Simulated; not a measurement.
# Simulated STM of Cr(100)-(2x1) missing row, part 3 of 4

What would an STM show on Cr(100)-(2x1) missing row at several biases?

Plane-wave DFT, PBE-D3(BJ), built-in PAW (the session's first sound run).

So far, work function, upper face (eV): step 2 (relaxation) 3.76; step 3 (images and spectra) 3.75.

### Step 4. Another functional: hamiltonian.xc = "lda"

This step: plane-wave DFT, LDA, built-in PAW; Tersoff-Hamann images, but for the change named below.

The geometry is kept and the functional is LDA; other changes against the main runs: but for the change named below files and no dispersion term, which doesn't act on the electrons.

Input file input.yaml:

```yaml
crystal:
  lattice:
    - [5.76, 0.0, 0.0]
    - [0.0, 2.88, 0.0]
    - [0.0, 0.0, 22.76]
  atoms:
    - { symbol: Cr, position: [0.0, 0.0, 0.3734622144], spin: 2.0 }
    - { symbol: Cr, position: [0.5, 0.0, 0.3734622144], spin: 2.0 }
    - { symbol: Cr, position: [0.25, 0.5, 0.4367311072], spin: -2.0 }
    - { symbol: Cr, position: [0.75, 0.5, 0.4367311072], spin: -2.0 }
    - { symbol: Cr, position: [0.0, 0.0, 0.5003804002], spin: 2.0 }
    - { symbol: Cr, position: [0.5, 0.0, 0.5012327785], spin: 2.0 }
    - { symbol: Cr, position: [0.2486368511, 0.5, 0.5627226028], spin: -2.0 }
    - { symbol: Cr, position: [0.7513631489, 0.5, 0.5627226028], spin: -2.0 }
    - { symbol: Cr, position: [0.0, 0.0, 0.6205369369], spin: 2.0 }
magnetization:
  spin_polarized: true
kpoints:
  mp_grid: { grid: [10, 20, 1] }
hamiltonian:
  xc: lda
scf:
  occupations: { method: fermi_dirac, width: 0.05 }
  convergence: { dr2_threshold: 1.0e-09 }
  n_extra_bands: 20
efield:
  axis: 3
  dipole_correction: true
  ramp_position: 0.97
  ramp_width: 0.06
output:
  band_densities: [{ e_range: [-0.7, 0] }, { e_range: [0, 0.7] }]
  write_potential: true
  write_density: true
  volumetric_format: npy
```

Command:

```console
$ dft run input.yaml --threads 4 --pin off --max-ram 6144MiB --backend cpu --events-out ev --progress --plain --runs-dir out
```

Numbers of over 12 decimals in the logs are rounded to 6 here.

The log of the run:

```text
[...]
Crystal: 9 atoms, lattice volume = 377.561 Å³
Basis set: ecut = 420 eV, 7387 PW (Γ)
Bands: 83, of which v1, the nominal top of the filled ones, is band 63 counted from 1 (62 counted from 0)
Symmetry: 4 space group operations
k-points: 66 of 200
[...]
Starting moments: Σ|m| = 18 μB on 9 of 9 sites
[...]
SCF iter   1: F=—  HF=-29920.959195 eV  |F-HF|=—  |Δ(HF+E_count)|=         —  Δρ=7.73e-2 (↑7.73e-2 ↓7.45e-2)  dr2=6.82e1  dr2_m=7.75e0  M=1.860 μB ∫|m|=7.432 μB  β_m=1.00  ethr=3.10e-3  p=0.000 e·Å  D=3.94e-6 V/Å  ΔV_dip=-0.00 eV  dr2_dipole=1.64e-3  V_vac-E_F(+/−)=6.57/6.57 eV  ⟨swp⟩=9.5  Hψ=53595  notcnv=0  defer=1
[...]
SCF iter  23: F=-29898.130629 eV  HF=-29898.130629 eV  |F-HF|=1.20e-10  |Δ(HF+E_count)|=   5.69e-7  Δρ=3.48e-8 (↑3.48e-8 ↓2.71e-8)  dr2=5.62e-11  dr2_m=7.90e-13  M=3.876 μB ∫|m|=16.256 μB  ethr=1.00e-12  p=-0.000 e·Å  D=-1.91e-4 V/Å  ΔV_dip=0.00 eV  dr2_dipole=1.61e-11  V_vac-E_F(+/−)=3.99/3.99 eV  ⟨swp⟩=1.4  Hψ=28875  notcnv=0
SCF 1 converged in 23 iterations: F = -29898.130629 eV  dr2 = 5.62e-11
[...]
SCF converged after 23 iterations
Magnetization: 3.8763 μB (64.9382 up, 61.0618 down)
Absolute magnetization: 16.2560 μB (∫|ρ↑−ρ↓|, with the PAW one-centre terms)
[...]
Per-site moments (μB) at R_I (Å): [(2.389160, 1.028838), (2.417726, 1.028838), (-1.279010, 1.028838), (-1.279010, 1.028838), (0.902370, 1.021964), (1.088815, 1.021177), (-1.510622, 0.998226), (-1.510622, 0.998226), (2.004268, 0.998226)]
Free energy (F): -29898.130629 eV
[...]
Internal energy: -29898.061017 eV  (E = F + TS)
E sigma→0 (E₀):  -29898.095823 eV
Entropy (-TS):   -0.069612 eV (-7.735 meV/atom)
Fermi energy:    2.472832 eV
Dipole field:    D = -0.000187 V/Å  (p = -0.000390 e·Å, saw-weighted, corrected)
Work function:   Φ+ = 3.9902 eV   Φ− = 3.9860 eV
[...]
--- Band table (eV; the first three rows and the last of 132) ---
  k-point 0 ↑: bands = [... 59 lower, 1.8060, 1.8077, 1.8208, 2.0813, 2.2079, 2.3794, 2.4089, 2.5608, ... 16 higher]
  k-point 1 ↑: bands = [... 59 lower, 1.7420, 1.8911, 1.8999, 2.1190, 2.2054, 2.3691, 2.3832, 2.5163, ... 16 higher]
  k-point 2 ↑: bands = [... 59 lower, 1.8059, 1.9565, 1.9985, 2.0953, 2.1436, 2.3278, 2.4047, 2.4867, ... 16 higher]
  k-point 65 ↓: bands = [... 59 lower, 2.1396, 2.6048, 2.8103, 3.0711, 3.2438, 3.4423, 3.4507, 3.4907, ... 16 higher]
--- Band densities, each state counted as filled ---
  window                                       electrons  max residual (eV)  cut levels
  e_range: [-0.7, 0]                 3.715000 + 3.260000             2.5e-6           0
  e_range: [0, 0.7]                  3.790000 + 2.995000             4.2e-4           0
```

It took 6.4 min on 4 threads of Arm Neoverse V1, shared host; peak memory 4 GiB.

This step gave:

```
energy at zero smearing                                   : -29898.0958 eV
total moment                                              : 3.876 μB
work function, upper face                                 : 3.990 eV
dipole along the normal                                   : -3.90e-4 e·Å
decay constant at -0.7 V                                  : 1.068 Å⁻¹
corrugation at -0.7 V, setpoint from 2.5 Å, polarised tip : 1.310 Å
decay constant at +0.7 V                                  : 1.056 Å⁻¹
```

Tip height over the top atom over a1 and a2. Constant current at the density 7.063e-04 e/Å^3, sample bias -0.7 V.

Ten even steps from '0' (1.68 Å) to '9' (2.83 Å):
```
99987643100013467899
99987643100013467899
99987643100013467899
99987643100013467899
99987653210123567899
99987653210123567899
99987653210123567899
99987653210123567899
99987653211123567899
99987653211123567899
99987653211123567899
99987653210123567899
99987653210123567899
99987653210123567899
99987653210123567899
99987643100013467899
99987643100013467899
99987643100013467899
99987643100013467899
99987643100013467899
```
Columns: a1 from 0 to 0.95; rows upwards: a2 from 0 to 0.95.

Site moment by atom:

```csv
atom,site moment (μB)
Cr1,2.39
Cr2,2.42
Cr3,-1.28
Cr4,-1.28
Cr5,0.90
Cr6,1.09
Cr7,-1.51
Cr8,-1.51
Cr9,2.00
```

The work function comes to 3.99 eV, +0.24 eV from the first level.

### Step 5. Another functional: hamiltonian.xc = "rpbe"

This step: plane-wave DFT, RPBE, built-in PAW; Tersoff-Hamann images, but for the change named below.

The geometry is kept and the functional is RPBE; other changes against the main runs: but for the change named below files and no dispersion term, which doesn't act on the electrons.

Edit input.yaml of step 4 so:

```diff
@@ -20,3 +20,3 @@
 hamiltonian:
-  xc: lda
+  xc: rpbe
 scf:
```

The log of the run:

```text
[...]
Crystal: 9 atoms, lattice volume = 377.561 Å³
Basis set: ecut = 420 eV, 7387 PW (Γ)
Bands: 83, of which v1, the nominal top of the filled ones, is band 63 counted from 1 (62 counted from 0)
Symmetry: 4 space group operations
k-points: 66 of 200
[...]
Starting moments: Σ|m| = 18 μB on 9 of 9 sites
[...]
SCF iter   1: F=—  HF=-30451.714666 eV  |F-HF|=—  |Δ(HF+E_count)|=         —  Δρ=6.49e-2 (↑6.25e-2 ↓6.49e-2)  dr2=6.08e1  dr2_m=3.78e0  M=2.469 μB ∫|m|=10.805 μB  β_m=1.00  ethr=3.10e-3  p=0.000 e·Å  D=3.94e-6 V/Å  ΔV_dip=-0.00 eV  dr2_dipole=1.14e-2  V_vac-E_F(+/−)=6.12/6.12 eV  ⟨swp⟩=9.4  Hψ=52733  notcnv=0  defer=2
[...]
SCF iter  19: F=-30434.281307 eV  HF=-30434.281307 eV  |F-HF|=9.46e-11  |Δ(HF+E_count)|=  7.06e-10  Δρ=1.43e-7 (↑1.43e-7 ↓1.21e-7)  dr2=2.86e-10  dr2_m=2.43e-11  M=4.240 μB ∫|m|=21.297 μB  ethr=1.00e-12  p=-0.006 e·Å  D=-2.82e-3 V/Å  ΔV_dip=0.06 eV  dr2_dipole=4.86e-11  V_vac-E_F(+/−)=3.64/3.57 eV  ⟨swp⟩=10.4  Hψ=39930  notcnv=0
SCF 1 converged in 19 iterations: F = -30434.281307 eV  dr2 = 2.86e-10
[...]
SCF converged after 19 iterations
Magnetization: 4.2401 μB (65.1201 up, 60.8799 down)
Absolute magnetization: 21.2968 μB (∫|ρ↑−ρ↓|, with the PAW one-centre terms)
[...]
Per-site moments (μB) at R_I (Å): [(2.745699, 1.028838), (2.757231, 1.028838), (-1.777758, 1.028838), (-1.777758, 1.028838), (1.478978, 1.021964), (1.652405, 1.021177), (-2.038316, 0.998226), (-2.038316, 0.998226), (2.499603, 0.998226)]
Free energy (F): -30434.281307 eV
[...]
Internal energy: -30434.227584 eV  (E = F + TS)
E sigma→0 (E₀):  -30434.254446 eV
Entropy (-TS):   -0.053723 eV (-5.969 meV/atom)
Fermi energy:    2.914001 eV
Dipole field:    D = -0.002813 V/Å  (p = -0.005870 e·Å, saw-weighted, corrected)
Work function:   Φ+ = 3.6364 eV   Φ− = 3.5723 eV
[...]
--- Band table (eV; the first three rows and the last of 132) ---
  k-point 0 ↑: bands = [... 59 lower, 2.0257, 2.0569, 2.0590, 2.3609, 2.5932, 2.7610, 2.7738, 2.8589, ... 16 higher]
  k-point 1 ↑: bands = [... 59 lower, 2.0438, 2.1415, 2.1913, 2.3643, 2.5101, 2.7000, 2.8062, 2.8619, ... 16 higher]
  k-point 2 ↑: bands = [... 59 lower, 2.1122, 2.2623, 2.2860, 2.3325, 2.4323, 2.5801, 2.8382, 2.8875, ... 16 higher]
  k-point 65 ↓: bands = [... 59 lower, 2.6425, 3.0433, 3.2587, 3.7424, 3.9485, 3.9673, 4.0088, 4.0257, ... 16 higher]
--- Band densities, each state counted as filled ---
  window                                       electrons  max residual (eV)  cut levels
  e_range: [-0.7, 0]                 2.750000 + 2.255000             2.6e-6           0
  e_range: [0, 0.7]                  2.970000 + 2.170000             4.2e-4           0
```

It took 4.8 min on 4 threads; peak memory 4 GiB; 19 min of CPU time.

This step gave:

| Item | Value |
| --- | --- |
| energy at zero smearing | -30434.2544 eV |
| total moment | 4.240 μB |
| work function, upper face | 3.636 eV |
| work function, lower face | 3.572 eV |
| dipole along the normal | -0.005870 e·Å |
| decay constant at -0.7 V | 0.9534 Å⁻¹ |
| decay constant at +0.7 V | 0.9802 Å⁻¹ |
| step between the vacuum levels | 0.06404 eV |

Tip height over the top atom over a1 and a2. Constant current at the density 8.644e-04 e/Å^3, sample bias -0.7 V.

Ten even steps from '0' (1.51 Å) to '9' (2.86 Å):
```
99987653100013567899
99987653100013567899
99987653100013567899
99987653200023567899
99987653210123567899
99987653210123567899
99987653210123567899
99987653210123567899
99987653211123567899
99987653211123567899
99987653211123567899
99987653210123567899
99987653210123567899
99987653210123567899
99987653210123567899
99987653200023567899
99987653100013567899
99987653100013567899
99987653100013567899
99987653100013567899
```
Columns: a1 from 0 to 0.95; rows upwards: a2 from 0 to 0.95.

Site moment by atom:

```csv
atom,site moment (μB)
Cr1,2.75
Cr2,2.76
Cr3,-1.78
Cr4,-1.78
Cr5,1.48
Cr6,1.65
Cr7,-2.04
Cr8,-2.04
Cr9,2.50
```

The work function comes to 3.64 eV, -0.12 eV from the first level.

### Step 6. The same run with other settings

This step: plane-wave DFT, PBE-D3(BJ), built-in PAW; Tersoff-Hamann images.

A run with a changed input: it repeats the earlier run that gave the images with kpoints.mp_grid.grid from [10, 20, 1] to [3, 5, 1]; its output block differs too.

Edit input.yaml of step 5 so:

```diff
@@ -18,5 +18,6 @@
 kpoints:
-  mp_grid: { grid: [10, 20, 1] }
+  mp_grid: { grid: [3, 5, 1] }
 hamiltonian:
-  xc: rpbe
+  xc: pbe
+  dispersion: d3bj
 scf:
```

The log of the run:

```text
[...]
Crystal: 9 atoms, lattice volume = 377.561 Å³
Basis set: ecut = 420 eV, 7387 PW (Γ)
Bands: 83, of which v1, the nominal top of the filled ones, is band 63 counted from 1 (62 counted from 0)
Symmetry: 4 space group operations
k-points: 6 of 15
[...]
Starting moments: Σ|m| = 18 μB on 9 of 9 sites
[...]
SCF iter   1: F=—  HF=-30414.590637 eV  |F-HF|=—  |Δ(HF+E_count)|=         —  Δρ=6.73e-2 (↑6.66e-2 ↓6.73e-2)  dr2=6.23e1  dr2_m=4.70e0  M=2.316 μB ∫|m|=9.867 μB  β_m=1.00  ethr=3.10e-3  p=0.000 e·Å  D=3.94e-6 V/Å  ΔV_dip=-0.00 eV  dr2_dipole=1.52e-2  V_vac-E_F(+/−)=6.22/6.22 eV  ⟨swp⟩=9.4  Hψ=4839  notcnv=0
[...]
SCF iter  18: F=-30395.792654 eV  HF=-30395.792654 eV  |F-HF|=4.22e-10  |Δ(HF+E_count)|=  1.06e-10  Δρ=2.36e-7 (↑2.36e-7 ↓2.25e-7)  dr2=8.29e-10  dr2_m=5.46e-11  M=4.532 μB ∫|m|=20.525 μB  ethr=1.00e-12  p=-0.003 e·Å  D=-1.23e-3 V/Å  ΔV_dip=0.03 eV  dr2_dipole=1.54e-10  V_vac-E_F(+/−)=3.78/3.75 eV  ⟨swp⟩=9.9  Hψ=3693  notcnv=0
SCF 1 converged in 18 iterations: F = -30395.792654 eV  dr2 = 8.29e-10
[...]
SCF converged after 18 iterations
Magnetization: 4.5320 μB (65.2660 up, 60.7340 down)
Absolute magnetization: 20.5255 μB (∫|ρ↑−ρ↓|, with the PAW one-centre terms)
[...]
Per-site moments (μB) at R_I (Å): [(2.706599, 1.028838), (2.700619, 1.028838), (-1.674482, 1.028838), (-1.674482, 1.028838), (1.371134, 1.021964), (1.585185, 1.021177), (-1.926294, 0.998226), (-1.926294, 0.998226), (2.497826, 0.998226)]
Free energy (F): -30395.792654 eV
[...]
Internal energy: -30395.729777 eV  (E = F + TS)
E sigma→0 (E₀):  -30395.761216 eV
Entropy (-TS):   -0.062876 eV (-6.986 meV/atom)
Fermi energy:    2.762044 eV
Dipole field:    D = -0.001246 V/Å  (p = -0.002599 e·Å, saw-weighted, corrected)
Work function:   Φ+ = 3.7760 eV   Φ− = 3.7476 eV
[...]
--- Band table (eV; the first three rows and the last of 12) ---
  k-point 0 ↑: bands = [... 59 lower, 1.9189, 1.9223, 1.9513, 2.2500, 2.5126, 2.5965, 2.6876, 2.7148, ... 16 higher]
  k-point 1 ↑: bands = [... 59 lower, 1.7951, 2.0771, 2.1449, 2.2360, 2.3420, 2.6214, 2.8254, 3.0300, ... 16 higher]
  k-point 2 ↑: bands = [... 59 lower, 1.9416, 2.2358, 2.3132, 2.5222, 2.7878, 3.0529, 3.1293, 3.3216, ... 16 higher]
  k-point 5 ↓: bands = [... 59 lower, 2.2597, 2.8289, 3.1420, 3.3585, 3.8375, 3.9171, 3.9500, 3.9895, ... 16 higher]
--- Band densities, each state counted as filled ---
  window                                       electrons  max residual (eV)  cut levels
  e_range: [-0.7, 0]                 3.666667 + 2.000000             2.6e-6           0
  e_range: [0, 0.7]                  3.066667 + 2.466667             2.1e-4           0
```

Run time: 27 s. Hardware: 4 threads; peak memory 1.1 GiB.

```csv
quantity,this run,earlier run,difference
"work function, upper face (eV)",3.776,3.752,0.024
"work function, lower face (eV)",3.748,3.697,0.051
dipole along the normal (e·Å),-0.002599,-0.005076,0.0025
total moment (μB),4.532,4.141,0.39
decay constant at -0.7 V (Å⁻¹),0.9996,0.9918,0.0078
decay constant at +0.7 V (Å⁻¹),1.017,1.013,0.0041
"corrugation at +0.7 V, setpoint from 2.5 Å (Å)",1.251,1.375,-0.12
```

What moves beyond 0.01 in its unit (for the dipole 0.5 % and 5e-5 e·Å, for corrugations under 0.1 Å a tenth of their size): dipole along the normal (+0.00248 e·Å), total moment (+0.391 μB), corrugation at +0.7 V, setpoint from 2.5 Å (-0.124 Å), work function, lower face (+0.0507 eV) and work function, upper face (+0.0237 eV).

The change shows in the results, which are not taken further.

(Part 3 of 4 ends here.)

[Logs are printed without paths, hosts, clocks, repeated set-up lines and the standing remarks that a program may print on its own settings, such as how far it seeks lower states.]

[Hosts, paths, dates, database ids (printed as entryN), source tags and the programs' standing remarks are cut or masked in the printed files.]
